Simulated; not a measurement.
Zn(0001) / 6.0 Å vacuum / Re(0001) under bias. The cell holds 21 atoms: 10 Zn and 11 Re. Cell: a = 2.665 Å, b = 2.665 Å, c = 66.186 Å, α = 90.0°, β = 90.0°, γ = 120.0°. It derives from Zn and Re. Regions: left lead, 10 atoms (10 Zn); right lead, 11 atoms (11 Re). Vacuum lies along c. The calculation used plane-wave DFT, PBE, PAW files; density and current solved under bias between two reservoirs (Landauer), atoms on ideal sites; PAW set soft_1 (and 1 further level or step), with cutoff 420 eV, 8×8×1 k-mesh, Fermi-Dirac occupations, smearing width 0.1 eV, left face Zn(0001), right face Re(0001), gap 6 A, plane to plane, PAW set soft 1 in one of its runs. The conductance at 0 V is 5.8e12 S/m². The current density at -1 V is -4.91e12 A/m², the current density at -0.5 V is -2.27e12 A/m² and the current density at 0.5 V is 2.42e12 A/m². The current density at 1 V is 4.33e12 A/m² and the voltage drop at 1 V is 0.996 V. It took 1 run, 10 min in all on 4 threads of Arm Neoverse V1, shared host (the runs of this entry). The junction passes 4.3e12 A/m² at 1 V and has a conductance of 5.8e12 S/m² at 0 V. With 0.0046 G0 per surface cell the junction is in the tunnelling regime. The program's warnings: xc potential rough in thin density. Spin-orbit coupling is left out, which matters for Re.

[Hosts, paths, dates, database ids (printed as entryN), source tags and the programs' standing remarks are cut or masked in the printed files.]
